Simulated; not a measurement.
**Simulated STM of Ir(100)-(3x1)-Au surface alloy**

Wanted: filled- and empty-state images of Ir(100)-(3x1)-Au surface alloy.

Main program and level: unnamed code; plane-wave DFT, LDA, built-in PAW, in the first sound run; inputs show where later runs differ.

This is a report of a sequence of runs, with most program output left out.

## 1. The starting structure

The cell holds 12 atoms: 11 Ir and 1 Au. Its edges and angles: a = 8.146 Å, b = 2.715 Å, c = 23.060 Å, α = 90.0°, β = 90.0°, γ = 90.0°. Vacuum lies along c.

Coordinates:

```cif
data_structure
_symmetry_space_group_name_H-M 'P 1'
_symmetry_Int_Tables_number 1
_cell_length_a 8.1459
_cell_length_b 2.7153
_cell_length_c 23.0600
_cell_angle_alpha 90.000
_cell_angle_beta 90.000
_cell_angle_gamma 90.000
_cell_volume 510.05
loop_
_atom_site_label
_atom_site_type_symbol
_atom_site_fract_x
_atom_site_fract_y
_atom_site_fract_z
_atom_site_occupancy
Ir1 Ir 0.16667 0.50000 0.36860 1
Ir2 Ir 0.50000 0.50000 0.36860 1
Ir3 Ir 0.83333 0.50000 0.36860 1
Ir4 Ir 0.00000 0.00000 0.45186 1
Ir5 Ir 0.33333 0.00000 0.45186 1
Ir6 Ir 0.66667 0.00000 0.45186 1
Ir7 Ir 0.16667 0.50000 0.53513 1
Ir8 Ir 0.50000 0.50000 0.53513 1
Ir9 Ir 0.83333 0.50000 0.53513 1
Ir10 Ir 0.00000 0.00000 0.61839 1
Ir11 Ir 0.33333 0.00000 0.61839 1
Au12 Au 0.66667 0.00000 0.63140 1
```

## 2. Relaxation

The structure is relaxed first, because levels and dipoles at a surface follow the positions of the outer atoms.

input.yaml reads:

```yaml
crystal:
  lattice:
    - [8.1458701193, 0.0, 0.0]
    - [0.0, 2.7152900398, 0.0]
    - [0.0, 0.0, 23.06]
  atoms:
    - { symbol: Ir, position: [0.16666667, 0.5, 0.3686036427] }
    - { symbol: Ir, position: [0.5, 0.5, 0.3686036427] }
    - { symbol: Ir, position: [0.83333333, 0.5, 0.3686036427] }
    - { symbol: Ir, position: [0.0, 0.0, 0.4518647008] }
    - { symbol: Ir, position: [0.33333333, 0.0, 0.4518647008] }
    - { symbol: Ir, position: [0.66666667, 0.0, 0.4518647008] }
    - { symbol: Ir, position: [0.16666667, 0.5, 0.5351257589] }
    - { symbol: Ir, position: [0.5, 0.5, 0.5351257589] }
    - { symbol: Ir, position: [0.83333333, 0.5, 0.5351257589] }
    - { symbol: Ir, position: [0.0, 0.0, 0.618386817] }
    - { symbol: Ir, position: [0.33333333, 0.0, 0.618386817] }
    - { symbol: Au, position: [0.66666667, 0.0, 0.6313963573] }
kpoints:
  mp_grid: { grid: [4, 10, 1] }
hamiltonian:
  xc: lda
scf:
  occupations: { method: fermi_dirac, width: 0.1 }
  convergence: { dr2_threshold: 1.0e-08 }
efield:
  axis: 3
  dipole_correction: true
  ramp_position: 0.97
  ramp_width: 0.06
relax:
  f_tol: 0.015
  max_steps: 90
  constraints: [{ sites: [0, 1, 2, 3, 4, 5] }]
output:
  write_potential: true
  write_density: true
  volumetric_format: npy
```

Started as:

```bash
$ dft run input.yaml --threads 4 --pin off --max-ram 6144MiB --backend cpu --events-out ev --progress --plain --runs-dir out
```

Wall time 1.7 min (4 threads of AMD EPYC 7B13 (Zen 3), shared host); peak memory 1.9 GiB; 6.6 min of CPU time.

Relaxation path:

```tsv
step	energy less that of the first step (eV)	largest force component (eV/Å)
1	0.0000	1.4260
2	-0.2613	1.2034
3	-0.3115	0.1700
4	-0.3146	0.0297
5	-0.3147	0.0125
```

Forces are held to the 4 operations that the run works with; a distortion that breaks them can't arise in this run.

The atoms that moved most (Å):

```tsv
atom	dx	dy	dz	length
Au12	0.000	0.000	-0.195	0.195
Ir10	0.041	0.000	-0.165	0.170
Ir11	-0.041	0.000	-0.165	0.170
Ir7	0.000	0.000	-0.051	0.051
Ir9	0.011	0.000	-0.045	0.046
Ir8	-0.011	0.000	-0.045	0.046
```

Numbers from this step:

```
energy at zero smearing        : -141152.7617 eV
work function, upper face      : 5.770 eV
work function, lower face      : 5.864 eV
dipole along the normal        : 0.01149 e·Å
step between the vacuum levels : -0.09397 eV
```

The relaxation took 5 steps and lowered the energy by 0.31 eV; the largest force on the free atoms ends at 0.012 eV/Å.

The work function of the upper face is 5.77 eV.

## 3. Band densities for the images

This step: plane-wave DFT, LDA, built-in PAW; Tersoff-Hamann images.

In the Tersoff-Hamann model the current follows the density of the states between the Fermi level and the bias, at the tip's place. That density is a faint tail, so the mesh is dense, empty bands are added and converged tightly, and narrow windows give the spectrum.

input.yaml reads:

```yaml
crystal:
  lattice:
    - [8.1458701193, 0.0, 0.0]
    - [0.0, 2.7152900398, 0.0]
    - [0.0, 0.0, 23.06]
  atoms:
    - { symbol: Ir, position: [0.1666666667, 0.5, 0.3686036427] }
    - { symbol: Ir, position: [0.5000000017, 0.5, 0.3686036427] }
    - { symbol: Ir, position: [0.8333333317, 0.5, 0.3686036427] }
    - { symbol: Ir, position: [1.7e-09, 0.0, 0.4518647008] }
    - { symbol: Ir, position: [0.3333333317, 0.0, 0.4518647008] }
    - { symbol: Ir, position: [0.6666666667, 0.0, 0.4518647008] }
    - { symbol: Ir, position: [0.1666666667, 0.5, 0.5329209982] }
    - { symbol: Ir, position: [0.4986930654, 0.5, 0.5331712048] }
    - { symbol: Ir, position: [0.8346402679, 0.5, 0.5331712048] }
    - { symbol: Ir, position: [0.0050244113, 0.0, 0.6112275852] }
    - { symbol: Ir, position: [0.3283089221, 0.0, 0.6112275852] }
    - { symbol: Au, position: [0.6666666667, 0.0, 0.6229493781] }
kpoints:
  mp_grid: { grid: [8, 22, 1] }
hamiltonian:
  xc: lda
scf:
  occupations: { method: fermi_dirac, width: 0.05 }
  convergence: { dr2_threshold: 1.0e-09 }
  n_extra_bands: 25
efield:
  axis: 3
  dipole_correction: true
  ramp_position: 0.97
  ramp_width: 0.06
output:
  band_densities:
    - { e_range: [-0.1, 0] }
    - { e_range: [-0.5, 0] }
    - { e_range: [-1.0, 0] }
    - { e_range: [0, 0.1] }
    - { e_range: [0, 0.5] }
    - { e_range: [0, 1.0] }
    - { e_range: [-2.0, -1.8] }
    - { e_range: [-1.8, -1.6] }
    - { e_range: [-1.6, -1.4] }
    - { e_range: [-1.4, -1.2] }
    - { e_range: [-1.2, -1.0] }
    - { e_range: [-1.0, -0.8] }
    - { e_range: [-0.8, -0.6] }
    - { e_range: [-0.6, -0.4] }
    - { e_range: [-0.4, -0.2] }
    - { e_range: [-0.2, 0.0] }
    - { e_range: [0.0, 0.2] }
    - { e_range: [0.2, 0.4] }
    - { e_range: [0.4, 0.6] }
    - { e_range: [0.6, 0.8] }
    - { e_range: [0.8, 1.0] }
    - { e_range: [1.0, 1.2] }
    - { e_range: [1.2, 1.4] }
    - { e_range: [1.4, 1.6] }
    - { e_range: [1.6, 1.8] }
    - { e_range: [1.8, 2.0] }
  band_residual_tolerance: 0.0001
  dos: { projected: true, e_range: [-5, 4] }
  write_potential: true
  write_density: true
  volumetric_format: npy
```

Elapsed: 2.7 min, on 4 threads; peak memory 4.3 GiB; 11 min of CPU time.

This step gave:

| Quantity | Value |
| --- | --- |
| energy at zero smearing | -141152.7471 eV |
| work function, upper face | 5.783 eV |
| work function, lower face | 5.878 eV |
| dipole along the normal | 0.01165 e·Å |
| decay constant at -0.1 V | 1.298 Å⁻¹ |
| decay constant at -0.5 V | 1.326 Å⁻¹ |
| decay constant at -1 V | 1.347 Å⁻¹ |
| decay constant at +0.1 V | 1.296 Å⁻¹ |
| decay constant at +0.5 V | 1.291 Å⁻¹ |
| decay constant at +1 V | 1.234 Å⁻¹ |
| step between the vacuum levels | -0.09531 eV |

Tip height over the top atom over a1 and a2. Constant current at the density 3.429e-04 e/Å^3, sample bias +0.5 V.

Values in Å, 12 rows by 16 columns, each cell a mean:
```
2.63 2.58 2.51 2.52 2.59 2.63 2.60 2.51 2.46 2.53 2.59 2.58 2.51 2.46 2.52 2.60
2.61 2.56 2.48 2.49 2.57 2.61 2.58 2.49 2.44 2.51 2.57 2.56 2.49 2.44 2.50 2.59
2.58 2.53 2.44 2.45 2.54 2.58 2.55 2.46 2.41 2.48 2.54 2.54 2.47 2.41 2.47 2.56
2.54 2.48 2.39 2.40 2.49 2.54 2.51 2.42 2.37 2.44 2.50 2.50 2.42 2.37 2.43 2.52
2.51 2.44 2.34 2.35 2.45 2.51 2.48 2.38 2.34 2.41 2.47 2.47 2.39 2.34 2.40 2.49
2.49 2.42 2.31 2.32 2.43 2.49 2.46 2.37 2.32 2.39 2.46 2.45 2.37 2.32 2.38 2.47
2.50 2.43 2.32 2.33 2.44 2.50 2.47 2.38 2.33 2.40 2.46 2.46 2.38 2.33 2.39 2.48
2.53 2.46 2.37 2.38 2.47 2.53 2.50 2.40 2.36 2.42 2.49 2.49 2.41 2.36 2.41 2.50
2.57 2.51 2.42 2.43 2.52 2.56 2.53 2.44 2.39 2.46 2.53 2.52 2.45 2.40 2.45 2.54
2.60 2.55 2.47 2.48 2.56 2.60 2.57 2.48 2.43 2.50 2.56 2.56 2.49 2.43 2.49 2.58
2.63 2.58 2.50 2.51 2.59 2.63 2.59 2.50 2.46 2.52 2.58 2.58 2.51 2.46 2.51 2.60
2.64 2.59 2.52 2.53 2.60 2.64 2.60 2.51 2.47 2.53 2.59 2.59 2.52 2.47 2.52 2.61
```
Columns: a1 from 0 to 0.967; rows upwards: a2 from 0 to 0.95.

Tip height over the top atom over a1 and a2. Constant current at the density 8.362e-04 e/Å^3, sample bias +1 V.

Ten even steps from '0' (2.28 Å) to '9' (2.65 Å):
```
877544457788766567899987656678
876544456787765567899987655677
776543456777765567899987655677
766433346677655556789876555567
665432345666654456788876544566
654321234566544345678765434456
554311134555543345677765433455
543210123455432234567654322345
443200023444432234566654322344
443100013444432234566654322344
443200023444432234566654322344
543210123455432234567654322345
554311134555543345677765433455
654321234566544345678765434456
665432345666654456788876544566
766433346677655556789876555567
776543456777765567899987655677
876544456787765567899987655677
877544457788766567899987656678
877654567788766667899987666678
```
Columns: a1 from 0 to 0.967; rows upwards: a2 from 0 to 0.95.

Tip height over the top atom over a1 and a2. Constant current at the density 2.177e-05 e/Å^3, sample bias +1 V.

Ten even steps from '0' (3.91 Å) to '9' (4.08 Å):
```
543222223455556678999998766555
543221223455556678999998766555
443211123445555678899988765555
443211123445555677899987765555
432211122344555567899987655554
432110112344445567889887655444
332100012334444567888887654444
322100012234444567788877654444
322100012233444556788876554443
321100011233444556788876554443
322100012233444556788876554443
322100012234444567788877654444
332100012334444567888887654444
432110112344445567889887655444
432211122344555567899987655554
443211123445555677899987765555
443211123445555678899988765555
543221223455556678999998766555
543222223455556678999998766555
543322233455556678999998766555
```
Columns: a1 from 0 to 0.967; rows upwards: a2 from 0 to 0.95.

Tip height over the top atom over a1 and a2. Constant current at the density 1.641e-05 e/Å^3, sample bias -1 V.

Ten even steps from '_' (3.959 Å) to '@' (4.034 Å):
```
@@@@@@@@%%%%%%@@@@@@@@%%##++==----==++++**++++==----==++##%%
@@@@@@@@%%%%%%@@@@@@@@%%**++--------==++++++==--------++**%%
@@@@@@%%%%%%%%%%@@@@@@%%**++--::::--==++++++==--::::--++**%%
%%@@%%%%%%##%%%%%%@@%%##**==--::::----======----::::--==**##
%%%%%%%%######%%%%%%%%##++==::....::--======--::....::==++##
##%%%%####**####%%%%##**++--::......::------::......::--++**
########******########**==--..____..::::--::::..____..--==**
######**********######**==::..______..::::::..______..::==**
**####****++****####**++==::..______..::::::..______..::==++
**####****++****####**++==::..______..::::::..______..::==++
**####****++****####**++==::..______..::::::..______..::==++
######**********######**==::..______..::::::..______..::==**
########******########**==--..____..::::--::::..____..--==**
##%%%%####**####%%%%##**++--::......::------::......::--++**
%%%%%%%%######%%%%%%%%##++==::....::--======--::....::==++##
%%@@%%%%%%##%%%%%%@@%%##**==--::::----======----::::--==**##
@@@@@@%%%%%%%%%%@@@@@@%%**++--::::--==++++++==--::::--++**%%
@@@@@@@@%%%%%%@@@@@@@@%%**++--------==++++++==--------++**%%
@@@@@@@@%%%%%%@@@@@@@@%%##++==----==++++**++++==----==++##%%
@@@@@@@@%%%%%%@@@@@@@@%%##++==----==++++**++++==----==++##%%
```
Columns: a1 from 0 to 0.967; rows upwards: a2 from 0 to 0.95.

Density over a1 and a2. Constant height 4 Å over the top atom, sample bias -1 V.

Values in units of 1e-5 e/Å³, 12 rows by 16 columns, each cell a mean:
```
1.8 1.8 1.8 1.8 1.8 1.8 1.7 1.6 1.6 1.6 1.6 1.6 1.6 1.6 1.6 1.7
1.8 1.8 1.7 1.7 1.8 1.8 1.7 1.6 1.6 1.6 1.6 1.6 1.6 1.6 1.6 1.7
1.8 1.7 1.7 1.7 1.8 1.7 1.7 1.6 1.5 1.6 1.6 1.6 1.6 1.5 1.6 1.7
1.7 1.7 1.7 1.7 1.7 1.7 1.6 1.6 1.5 1.5 1.6 1.6 1.5 1.5 1.6 1.7
1.7 1.7 1.7 1.7 1.7 1.7 1.6 1.5 1.5 1.5 1.5 1.5 1.5 1.5 1.5 1.6
1.7 1.7 1.7 1.7 1.7 1.7 1.6 1.5 1.5 1.5 1.5 1.5 1.5 1.5 1.5 1.6
1.7 1.7 1.7 1.7 1.7 1.7 1.6 1.5 1.5 1.5 1.5 1.5 1.5 1.5 1.5 1.6
1.7 1.7 1.7 1.7 1.7 1.7 1.6 1.5 1.5 1.5 1.6 1.6 1.5 1.5 1.6 1.7
1.7 1.7 1.7 1.7 1.7 1.7 1.7 1.6 1.5 1.5 1.6 1.6 1.5 1.5 1.6 1.7
1.8 1.8 1.7 1.7 1.8 1.8 1.7 1.6 1.6 1.6 1.6 1.6 1.6 1.6 1.6 1.7
1.8 1.8 1.8 1.8 1.8 1.8 1.7 1.6 1.6 1.6 1.6 1.6 1.6 1.6 1.6 1.7
1.8 1.8 1.8 1.8 1.8 1.8 1.7 1.6 1.6 1.6 1.7 1.6 1.6 1.6 1.6 1.7
```
Columns: a1 from 0 to 0.967; rows upwards: a2 from 0 to 0.95.

Local density of states 4 A over the top atom against energy, zero at the Fermi level; values in e/(Å³ eV):

```tsv
energy (eV)	mean over the cell	over Au (atom 12)	over Ir (atom 10)
-1.90	3.2e-6	4.5e-6	2.7e-6
-1.70	4.7e-6	8.3e-6	3.3e-6
-1.50	7.8e-6	1.1e-5	6.3e-6
-1.30	6.8e-6	8.0e-6	6.1e-6
-1.10	1.2e-5	1.3e-5	1.2e-5
-0.90	1.8e-5	1.5e-5	2.0e-5
-0.70	1.1e-5	1.0e-5	1.2e-5
-0.50	1.6e-5	1.7e-5	1.7e-5
-0.30	2.1e-5	2.6e-5	2.1e-5
-0.10	1.7e-5	1.6e-5	1.9e-5
-0.05	2.0e-5	2.0e-5	2.2e-5
0.05	1.4e-5	1.8e-5	1.3e-5
0.10	1.6e-5	1.8e-5	1.8e-5
0.30	1.0e-5	1.0e-5	1.2e-5
0.50	2.0e-5	2.9e-5	1.9e-5
0.70	3.5e-5	4.9e-5	3.1e-5
0.90	2.7e-5	2.7e-5	2.9e-5
1.10	1.6e-5	2.3e-5	1.5e-5
1.30	3.0e-5	4.7e-5	2.5e-5
1.50	1.7e-5	2.1e-5	1.7e-5
1.70	5.4e-5	8.0e-5	4.6e-5
1.90	1.8e-5	1.7e-5	2.0e-5
```

States from -0.1 to 0 eV. Planar mean of the window's density against height over the top atom:

```tsv
height over the top atom (Å)	planar mean of the window's density (e/Å³)
1.50	9.9e-4
1.75	5.6e-4
2.00	3.1e-4
2.25	1.7e-4
2.50	9.1e-5
2.75	4.9e-5
3.00	2.6e-5
3.25	1.4e-5
3.50	7.2e-6
3.75	3.8e-6
4.00	2.0e-6
4.25	1.0e-6
4.50	5.3e-7
4.75	2.8e-7
5.00	1.4e-7
5.25	7.5e-8
5.50	3.9e-8
5.75	2.0e-8
6.00	1.1e-8
6.25	5.5e-9
6.50	2.9e-9
6.75	1.5e-9
7.00	7.9e-10
```

Projected DOS per atom over height of the atomic layer and energy from the Fermi level. Layers: Ir3 Ir3 Ir3 Ir2Au from below.

Ten even steps from '_' (0.15 states/eV) to '@' (1.97 states/eV), each cell a mean:
```
________
________
________
________
________
..______
------::
**##**--
++++++==
**====++
@@++++**
%%--==++
%%--++++
##====**
@@==--##
@@====%%
==::::%%
##++++##
##@@@@%%
==++++##
==++==**
==++==++
```
Columns: height of the atomic layer (Å) from 8.5 to 14.2; rows upwards: energy from the Fermi level (eV) from -4.97 to 3.92.

Band density in the ca plane at fractional y = 0.000, with atoms of Ir and Au within 0.2 Å of it.

Ten steps, logarithmic in the rise over the least value, from '0' (0.000 Å⁻³) to '9' (0.057 Å⁻³), each cell a mean:
```
00112222357777521126999986421000000000000000
01223333245665422213678875321000000000000000
01234443223333212322246654210000000000000000
01234443222322112332234443210000000000000000
01234443234554312222234433210000000000000000
01123332357777521121246544311000000000000000
00112222368888731110367654321000000000000000
00112221368888731110367655321000000000000000
01123332357887521111246654311000000000000000
01234443235665312222234433210000000000000000
01234443223332112332234443210000000000000000
01234443223332112322246654210000000000000000
01223333245565322223568865321000000000000000
00112222357777521126999986421000000000000000
00111111368788631037999997421000000000000000
00111111257777521126899886421000000000000000
01122222235654322223687665421000000000000000
01233321113432123432344554321000000000000000
01233321113432123432344554321000000000000000
01123222134554222323687665321000000000000000
00112211246777521125898886421000000000000000
00111111368788631037999997421000000000000000
```
Columns run along c (16.0 Å, from fractional 0.27 to 0.96 of the cell), rows up along a (8.1 Å). Atoms in or near the plane, at fractional coordinates: Ir at (0.45, 0.00), Ir at (0.45, 0.33), Ir at (0.45, 0.67), Ir at (0.61, 0.01), Ir at (0.61, 0.33), Au at (0.62, 0.67).

Band density in the ca plane at fractional y = 0.000, with atoms of Ir and Au within 0.2 Å of it.

Ten steps, logarithmic in the rise over the least value, from '0' (0.00 Å⁻³) to '9' (0.28 Å⁻³), each cell a mean:
```
01122222367888731126999986421000000000000000
01233333246776522224678875321000000000000000
11234443224554213322346654311000000000000000
11344443223432112332234443210000000000000000
01234443334664322332234443211000000000000000
01223333346786532221256654321000000000000000
01112222468888741111467765421000000000000000
01112222478888741111477765421000000000000000
01223333356886531221356654321000000000000000
01234443334664322332234443211000000000000000
11244443223432112332234443210000000000000000
11234443224553213322346654311000000000000000
01233433246776422223668875321000000000000000
01122322357888631126899986421000000000000000
01122222478888741037999986421000000000000000
01123322368887532126998886421000000000000000
01234433345775322224687665321000000000000000
01234443223443122322344454311000000000000000
01234443223442112322344444311000000000000000
01234443345675322223677665321000000000000000
01223332367887532126898886421000000000000000
01122222479888741037999986421000000000000000
```
Columns run along c (16.0 Å, from fractional 0.27 to 0.96 of the cell), rows up along a (8.1 Å). Atoms in or near the plane, at fractional coordinates: Ir at (0.45, 0.00), Ir at (0.45, 0.33), Ir at (0.45, 0.67), Ir at (0.61, 0.01), Ir at (0.61, 0.33), Au at (0.62, 0.67).

(Part 1 of 2 ends here.)

[Logs are printed without paths, hosts, clocks, repeated set-up lines and the standing remarks that a program may print on its own settings, such as how far it seeks lower states.]

[Hosts, paths, dates, database ids (printed as entryN), source tags and the programs' standing remarks are cut or masked in the printed files.]
